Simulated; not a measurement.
## CeSb (Fm-3m): phonon-mediated transition temperature

What Tc do the phonons of CeSb (Fm-3m) give, and how does it depend on μ*? The cell shown first is a relaxed one, from steps not shown here.

Main program and level: unnamed code; DFT PBEsol, scalar-relativistic, plane waves, PAW, the trivalent lanthanide norm-conserving with 4f in the core.

## 1. The cell after earlier relaxation steps

Symmetry: Fm-3m, No. 225, cubic system. Conventional cell: a = 6.406 Å, b = 6.406 Å, c = 6.406 Å, α = 90.00°, β = 90.00°, γ = 90.00°. Ce has 6 Sb at 3.20 Å nearest. Nearest to Sb lie 6 Ce at 3.20 Å. Farther neighbours are not listed.

Coordinates:

```cif
data_structure
_symmetry_space_group_name_H-M 'Fm-3m'
_symmetry_Int_Tables_number 225
_cell_length_a 6.4057
_cell_length_b 6.4057
_cell_length_c 6.4057
_cell_angle_alpha 90.000
_cell_angle_beta 90.000
_cell_angle_gamma 90.000
_cell_volume 262.84
loop_
_atom_site_label
_atom_site_type_symbol
_atom_site_symmetry_multiplicity
_atom_site_Wyckoff_symbol
_atom_site_fract_x
_atom_site_fract_y
_atom_site_fract_z
_atom_site_occupancy
Ce1 Ce 4 a 0.00000 0.00000 0.00000 1
Sb1 Sb 4 b 0.50000 0.00000 0.00000 1
```

## 2. Coupling and resistivity: q 2×2×2, k 6×6×6, scattering 8×8×8

The run that gives the couplings also evaluates McMillan's and Allen and Dynes's formulas and, where asked, the Eliashberg equations, over a range of μ*.

Input file input.yaml:

```yaml
crystal:
  lattice:
    - [0.0, 3.2028476298, 3.2028476298]
    - [3.2028476298, 0.0, 3.2028476298]
    - [3.2028476298, 3.2028476298, 0.0]
  atoms:
    - { symbol: Ce, position: [0.0, 0.0, 0.0] }
    - { symbol: Sb, position: [0.5, 0.5, 0.5] }
kpoints:
  mp_grid: { grid: [6, 6, 6] }
hamiltonian:
  xc: pbesol
  pseudopotentials:
    kind: paw
    paw: { Ce: "pseudopotentials/pbe/nc/lanthanide_3plus/Ce.nc.paw" }
scf:
  occupations: { method: methfessel_paxton, width: 0.2 }
output:
  eigenvalues: true
phonons:
  method: dfpt
  qmesh: [2, 2, 2]
  temperatures: { t_max: 1000, t_step: 50 }
  qpath:
    path:
      - [[0.0, 0.0, 0.0], [0.5, 0.0, 0.5], [0.625, 0.25, 0.625]]
      - [[0.375, 0.375, 0.75], [0.0, 0.0, 0.0], [0.5, 0.5, 0.5], [0.5, 0.25, 0.75], [0.5, 0.0, 0.5]]
    npoints: 10
  electrical_resistivity:
    mesh: [8, 8, 8]
    temperatures: [20.0, 50.0, 77.0, 100.0, 150.0, 200.0, 300.0, 400.0, 600.0, 800.0]
  superconductivity: { mesh: [8, 8, 8] }
```

Run with:

```sh
$ dft run input.yaml --threads 4 --pin off --max-ram 10240MiB --backend cpu --events-out ev --progress --plain --runs-dir out
```

Numbers of over 12 decimals in the logs are rounded to 6 here.

The log of the run:

```text
Warning: <dir> the record states the generating functional pbe (its physics header spells it `PBE`), which answers neither for hamiltonian.xc's functional nor for the pbesol family's — results may be inconsistent (PPs are generated against a specific XC)
Ce: read from a norm-conserving record beside PAW files; such a site has no one-centre terms, and under a hybrid no exact exchange with its core (scaled_semilocal), whatever hamiltonian.pseudopotentials.frozen_core_exchange says
Engine: dft, aarch64-unknown-linux-gnu
Pseudopotentials: kind: paw
Pseudopotential: Ce, nc, valence charge 11, recommended cutoff 653.07327 eV (normal), <dir>
Pseudopotential: Sb, paw, valence charge 15, recommended cutoff 420 eV (normal), Sb.paw
Functional definition: PBEsol
  exchange = pbesol_x
  correlation = pbesol_c
Crystal: 2 atoms, lattice volume = 65.711 Å³
Basis set: ecut = 653.07327 eV, 2445 PW (Γ), exchange–correlation on 80×80×80 points (8 copies of the dense FFT grid, shifted against one another)
Bands: 17, of which v1, the nominal top of the filled ones, is band 13 counted from 1 (12 counted from 0)
Symmetry: 48 space group operations
k-points: 16 of 216
Non-local potential: Ce, projectors of the file, l = 0: 2, l = 1: 2, l = 2: 2, l = 3: 1
Non-local potential: Sb, projectors of the file, l = 0: 2, l = 1: 2, l = 2: 2, l = 3: 2
PAW form: soft (Blöchl's): semilocal exchange-correlation on the pseudo side does not see the compensation charge
PAW frozen core: Sb, regenerated for the run's functional, and the local potential with it (the file was generated under x = pbe(κ = 0.804, μ = 0.219515), c = pbe(β = 0.066725))
PAW one-centre angular grid: Sb, 590 points (default); XC on 64 Gauss nodes
Initial density: superposition of atomic densities (chi_scale 0.1, normalization cell, long waves kept (reshape's long-wave potential 0.00 eV rms))
Initial wavefunctions: pseudopotential atomic-orbital guess
Functional: x = pbesol(κ = 0.804, μ = 0.123457), c = pbesol(β = 0.046)
SCF iter   1: F=—  HF=-7381.445402 eV  |F-HF|=—  |Δ(HF+E_count)|=         —  Δρ=3.10e-2  dr2=1.04e0  ethr=3.10e-3  ⟨swp⟩=5.3  Hψ=1368  notcnv=0
preconditioner: auto → none  [insulator: Δε(μ)=0.194 eV  Ē_g=5.875 eV  σ=0.200 eV  W_gap=0.54  n_scr=14 (ndim 8)  ℏωp=13.0 eV  f_vac=0.000  D(μ)=0.77/eV (n_scr^D=0)  ε∞_Penn≈5.9]
SCF iter   2: F=—  HF=-7381.112937 eV  |F-HF|=—  |Δ(HF+E_count)|=   3.32e-1  S|Δr|=    0.00e0  Δρ=1.23e-2  dr2=1.68e-1  ethr=3.10e-3  ⟨swp⟩=3.0  Hψ=712  notcnv=0
SCF iter   3: F=—  HF=-7381.075957 eV  |F-HF|=—  |Δ(HF+E_count)|=   3.70e-2  S|Δr|=    0.00e0  Δρ=5.89e-3  dr2=1.64e-2  ethr=6.47e-4  ⟨swp⟩=2.0  Hψ=385  notcnv=0
SCF iter   4: F=—  HF=-7381.078337 eV  |F-HF|=—  |Δ(HF+E_count)|=   2.38e-3  S|Δr|=    0.00e0  Δρ=7.53e-4  dr2=2.36e-4  ethr=6.29e-5  ⟨swp⟩=1.5  Hψ=423  notcnv=0
SCF iter   5: F=—  HF=-7381.078423 eV  |F-HF|=—  |Δ(HF+E_count)|=   8.62e-5  S|Δr|=    0.00e0  Δρ=1.14e-4  dr2=3.84e-6  ethr=9.07e-7  ⟨swp⟩=2.3  Hψ=457  notcnv=0
SCF iter   6: F=—  HF=-7381.078421 eV  |F-HF|=—  |Δ(HF+E_count)|=   1.45e-6  S|Δr|=    0.00e0  Δρ=2.17e-5  dr2=1.86e-7  ethr=1.48e-8  ⟨swp⟩=2.4  Hψ=491  notcnv=0
SCF iter   7: F=—  HF=-7381.078423 eV  |F-HF|=—  |Δ(HF+E_count)|=   1.72e-6  S|Δr|=    0.00e0  Δρ=1.64e-6  dr2=1.25e-9  ethr=7.15e-10  ⟨swp⟩=2.1  Hψ=364  notcnv=0
SCF iter   8: F=—  HF=-7381.078423 eV  |F-HF|=—  |Δ(HF+E_count)|=  3.13e-10  S|Δr|=    0.00e0  Δρ=3.97e-7  dr2=4.97e-11  ethr=4.81e-12  ⟨swp⟩=2.0  Hψ=450  notcnv=0
SCF iter   9: F=-7381.078423 eV  HF=-7381.078423 eV  |F-HF|=2.73e-12  |Δ(HF+E_count)|=  3.64e-12  S|Δr|=    0.00e0  Δρ=3.61e-8  dr2=8.69e-13  ethr=1.00e-12  ⟨swp⟩=6.3  Hψ=1294  notcnv=0
SCF 1 converged in 9 iterations: F = -7381.078423 eV  dr2 = 8.69e-13
  greatest PAW one-centre occupation: 0.996 electrons in one spin orbital (limit 2), on the Sb atom at site 1 (counted from 0), in its partial waves of l = 2
Initial density: read from a saved state, or passed on in memory by an earlier SCF of this step, an earlier step, the calling program or the single point that the run made first
iter 1 solved again at ethr=2.70e-7 eV; its pass at ethr=3.10e-3 eV (dr2=7.03e-5 eV) is discarded
[...]
eigensolver tolerance schedule: the retry pair's looser diagonalisation over-reported the residual by 109492.01 of it (diagonalisation noise at an unbounded share of the residual, at the tolerance the schedule requests for it); recorded, not acted on — ethr = c·dr2/N_el stays at c = 1.0e-1
preconditioner: auto → none  [insulator: Δε(μ)=0.591 eV  Ē_g=6.265 eV  σ=0.200 eV  W_gap=0.53  n_scr=14 (ndim 8)  ℏωp=13.0 eV  f_vac=0.000  D(μ)=0.73/eV (n_scr^D=0)  ε∞_Penn≈5.3]
[...]
SCF iter   6: F=-7381.078423 eV  HF=-7381.078423 eV  |F-HF|=5.46e-12  |Δ(HF+E_count)|=  3.64e-12  S|Δr|=    0.00e0  Δρ=5.17e-8  dr2=4.45e-12  ethr=1.00e-12  ⟨swp⟩=2.0  Hψ=640  notcnv=0
SCF 2 converged in 6 iterations: F = -7381.078423 eV  dr2 = 4.45e-12
phonons: the bands overlap, so this run is a metal and interpolates without the dipole-dipole term. If the crystal is really an insulator or semiconductor, its LO-TO splitting is missing
NSCF: frozen V_eff on 16 k-points
WARN: eigensolver did not converge in 2 slots of this pass, the one above among them; of largest residual over every band (k=2): 1 band(s) unlocked (lowest unlocked band 16, counted from 0; max residual 8.99e-4 eV among the unlocked bands, 8.99e-4 eV over every band); of lowest unlocked band (k=2): band 16
NSCF: frozen V_eff on 30 k-points
DFPT response loops at q = (0, 0, 0) (fractional): preconditioner auto → Kerker (q_TF=auto, 2.338 Å⁻¹) (partly filled bands, converged f_vac=0.000); β = 1.00, the filter's whole step (`scf.mixing.beta` (0.50) is not read by the response loops under this deck's `scf.mixing.preconditioner`; to damp them name `kerker` or `kerker_dos`, under which they read `scf.mixing.beta`, and type it under 1.00, their step now; both keys bind the ground state too); Broyden in place of MSR1
NSCF: frozen V_eff on 136 k-points
DFPT response loops at q = (0, 0, -0.5) (fractional): mixed as the last ones told, above
NSCF: frozen V_eff on 92 k-points
DFPT response loops at q = (0, -0.5, -0.5) (fractional): mixed as the last ones told, above
SCF iter   1: F=—  HF=-7381.445402 eV  |F-HF|=—  |Δ(HF+E_count)|=         —  Δρ=3.10e-2  dr2=1.04e0  ethr=3.10e-3  ⟨swp⟩=5.3  Hψ=1368  notcnv=0
SCF iter   2: F=—  HF=-7381.112937 eV  |F-HF|=—  |Δ(HF+E_count)|=   3.32e-1  S|Δr|=    0.00e0  Δρ=1.23e-2  dr2=1.68e-1  ethr=3.10e-3  ⟨swp⟩=3.0  Hψ=712  notcnv=0
[...]
50.00      1.8434e0              no      1.8434e0      1.8434e0      1.8434e0        2.3679e0          1.8224e0
     77.00      5.2027e0              no      5.2027e0      5.2027e0      5.2027e0        5.8035e0          5.0596e0
    100.00      8.3145e0              no      8.3145e0      8.3145e0      8.3145e0        8.8396e0          8.0498e0
    150.00      1.4741e1              no      1.4741e1      1.4741e1      1.4741e1        1.5194e1          1.4234e1
    200.00      2.0726e1              no      2.0726e1      2.0726e1      2.0726e1        2.1244e1          2.0005e1
    300.00      3.1940e1              no      3.1940e1      3.1940e1      3.1940e1        3.2800e1          3.0826e1
    400.00      4.2537e1              no      4.2537e1      4.2537e1      4.2537e1        4.3942e1          4.1034e1
    600.00      6.2904e1              no      6.2904e1      6.2904e1      6.2904e1        6.6061e1          6.0578e1
    800.00      8.3167e1              no      8.3167e1      8.3167e1      8.3167e1        8.9209e1          7.9838e1
  mean free path at 20 K (of a tensor a third of its trace): 10749 nm by what each carries, 8756 by the Fermi surface alone
  Hall coefficient in a weak field at 20 K (a third of the trace): 1.145e-9 m³/C (how far it moves between the two finest meshes is not known); by each state's relaxation time: 5.061e-10 m³/C; by a constant relaxation time: -3.681e-10 m³/C
  mean free path at 50 K (of a tensor a third of its trace): 539 nm by what each carries, 395 by the Fermi surface alone
  Hall coefficient in a weak field at 50 K (a third of the trace): 2.519e-9 m³/C (how far it moves between the two finest meshes is not known); by each state's relaxation time: 1.914e-9 m³/C; by a constant relaxation time: -3.633e-10 m³/C
  mean free path at 77 K (of a tensor a third of its trace): 181 nm by what each carries, 140 by the Fermi surface alone
  Hall coefficient in a weak field at 77 K (a third of the trace): 1.670e-9 m³/C (how far it moves between the two finest meshes is not known); by each state's relaxation time: 1.253e-9 m³/C; by a constant relaxation time: -3.265e-10 m³/C
  mean free path at 100 K (of a tensor a third of its trace): 110 nm by what each carries, 87.6 by the Fermi surface alone
  Hall coefficient in a weak field at 100 K (a third of the trace): 1.387e-9 m³/C (how far it moves between the two finest meshes is not known); by each state's relaxation time: 1.032e-9 m³/C; by a constant relaxation time: -3.026e-10 m³/C
  mean free path at 150 K (of a tensor a third of its trace): 60.3 nm by what each carries, 49.4 by the Fermi surface alone
  Hall coefficient in a weak field at 150 K (a third of the trace): 1.196e-9 m³/C (how far it moves between the two finest meshes is not known); by each state's relaxation time: 8.927e-10 m³/C; by a constant relaxation time: -2.744e-10 m³/C
  mean free path at 200 K (of a tensor a third of its trace): 42.8 nm by what each carries, 35.1 by the Fermi surface alone
  Hall coefficient in a weak field at 200 K (a third of the trace): 1.157e-9 m³/C (how far it moves between the two finest meshes is not known); by each state's relaxation time: 8.712e-10 m³/C; by a constant relaxation time: -2.634e-10 m³/C
  mean free path at 300 K (of a tensor a third of its trace): 27.9 nm by what each carries, 22.8 by the Fermi surface alone
  Hall coefficient in a weak field at 300 K (a third of the trace): 1.170e-9 m³/C (how far it moves between the two finest meshes is not known); by each state's relaxation time: 9.012e-10 m³/C; by a constant relaxation time: -2.575e-10 m³/C
  mean free path at 400 K (of a tensor a third of its trace): 21.1 nm by what each carries, 17.1 by the Fermi surface alone
  Hall coefficient in a weak field at 400 K (a third of the trace): 1.211e-9 m³/C (how far it moves between the two finest meshes is not known); by each state's relaxation time: 9.514e-10 m³/C; by a constant relaxation time: -2.575e-10 m³/C
  mean free path at 600 K (of a tensor a third of its trace): 14.3 nm by what each carries, 11.6 by the Fermi surface alone
  Hall coefficient in a weak field at 600 K (a third of the trace): 1.270e-9 m³/C (how far it moves between the two finest meshes is not known); by each state's relaxation time: 1.011e-9 m³/C; by a constant relaxation time: -2.574e-10 m³/C
  mean free path at 800 K (of a tensor a third of its trace): 10.7 nm by what each carries, 8.76 by the Fermi surface alone
  Hall coefficient in a weak field at 800 K (a third of the trace): 1.267e-9 m³/C (how far it moves between the two finest meshes is not known); by each state's relaxation time: 9.961e-10 m³/C; by a constant relaxation time: -2.462e-10 m³/C
  the resistivity times a path that all electrons share, by the Fermi surface of the deck's mesh alone (a third of the trace): 7.284e-15 Ω·m²
  not converged in the mesh (λ; λ_tr; the resistivity at 20 K by 68.14 %; the resistivity at 50 K by 185.02 %; the resistivity at 77 K by 184.00 %; the resistivity at 100 K by 175.96 %; the resistivity at 150 K by 153.33 %; the resistivity at 200 K by 129.16 %; the resistivity at 300 K by 97.25 %; the resistivity at 400 K by 79.25 %; the resistivity at 600 K by 64.25 %; the resistivity at 800 K by 55.69 %): between n [...]
  vibrations of 8 cells: unjudged by the run; compare a larger repeat
  the changes of the potential over all sites missed a rigid shift's by 0.00 % (the site terms' by 0.01 %)
  at the force constants' own smearing the fine mesh and the k-points of their solves give squared frequencies that differ by 13.9 % of the larger at the most, at (0, -0.5, -0.5)
--- Superconductivity: potentials and phonons of a 2×2×2 supercell ---
           mesh         λ    ħω_log (meV)  μ* declared at (meV)
          8×8×8    0.1165          14.018               15.389
          4×4×4    0.1918          14.702               15.437
  λ by the species' shares of the modes' patterns: Ce 0.0560, Sb 0.0604
  with the Fermi level up to 19.2 meV (the hardest mode) off, states and modes as they are: density of states 0.1587 to 0.1619 /eV of one spin and cell, λ 0.1127 to 0.1181
  transition temperature on the deck's mesh (K), isotropic and anisotropic, restricted to the Fermi surface (FSR) and over the full bandwidth (FBW), and the last with the density of states resolved in a narrower window:
        μ*   McMillan   Allen–Dynes      iso. FSR      iso. FBW    aniso. FSR    aniso. FBW  narrow window
      0.08      0.000         0.000    none_found    none_found    none_found    none_found     none_found
      0.10      0.000         0.000    none_found    none_found    none_found    none_found     none_found
      0.12          -             -    none_found    none_found    none_found    none_found     none_found
      0.13          -             -    none_found    none_found    none_found    none_found     none_found
      0.14          -             -    none_found    none_found    none_found    none_found     none_found
      0.16          -             -    none_found    none_found    none_found    none_found     none_found
      0.20          -             -    none_found    none_found    none_found    none_found     none_found
  none_found: no transition down to 0.1 K
  isotope coefficients −∂ln Tc/∂ln M under μ* = 0.13, the force constants as they are, of the isotropic transitions restricted to the Fermi surface and over the full bandwidth: Ce - and -, Sb - and -
  not converged in the mesh (λ): between neighbouring meshes, the two finest first, λ moves by 64.73 % and the anisotropic transition temperature over the full bandwidth at μ* = 0.13 by nothing (neither mesh has one); converged means that the two finest part by at most 2.00 % and 5.00 %
  vibrations of 8 cells: unjudged by the run; compare a larger repeat
  the changes of the potential over all sites missed a rigid shift's by 0.00 % (the site terms' by 0.01 %)
  at the force constants' own smearing the fine mesh and the k-points of their solves give squared frequencies that differ by 13.9 % of the larger at the most, at (0, -0.5, -0.5)
[key lines of the parts left out:]
SCF converged after 9 iterations
Free energy (F): -7381.078423 eV
Fermi energy:    9.929397 eV
```

Wall time 48 s (4 threads of Arm Neoverse V2, shared host); peak memory 1.3 GiB.

The files freeze the 4f shell of Ce into the core, so its moment is left out.

Numbers from this step:

```
volume per atom                                                                : 32.86 Å³
metallic on mesh                                                               : yes
gap on the k-mesh                                                              : 0 eV
zero point energy                                                              : 0.03988 eV/cell
share of imaginary modes in the plain interpolation between solved wavevectors : 0
highest frequency, solved or plainly interpolated                              : 144.5 cm⁻¹
Debye temperature (second moment)                                              : 206 K
resistivity at 300 K                                                           : 31.94 μΩ cm
coupling constant λ                                                            : 0.1165
density of states at the Fermi level                                           : 0.1615 states/eV a spin and cell
log mean phonon energy ħω_log                                                  : 14.02 meV
transport coupling constant λ_tr                                               : 0.1209, 0.1209, 0.1209 (xx, yy, zz)
Drude plasma energy                                                            : 2.06, 2.06, 2.06 eV (xx, yy, zz)
resistivity times mean free path                                               : 72.84, 72.84, 72.84 × 10⁻¹⁶ Ω m² (xx, yy, zz)
second-moment phonon energy ħω₂                                                : 15.39 meV
coupling λ by branch                                                           : 0.00823, 0.0119, 0.0115, 0.0244, 0.0266, 0.0338 (branches by rank of frequency)
```

An empty cell: under 1 mK by a formula, or no transition down to the floor of the Eliashberg search. Transition temperatures:

```tsv
μ*	McMillan Tc (K)	Allen–Dynes Tc (K)
0.08	-	-
0.1	-	-
0.12	-	-
0.13	-	-
0.14	-	-
0.16	-	-
0.2	-	-
```

(Part 1 of 2 ends here.)

[Logs are printed without paths, hosts, clocks, repeated set-up lines and the standing remarks that a program may print on its own settings, such as how far it seeks lower states.]

[Hosts, paths, dates, database ids (printed as entryN), source tags and the programs' standing remarks are cut or masked in the printed files.]
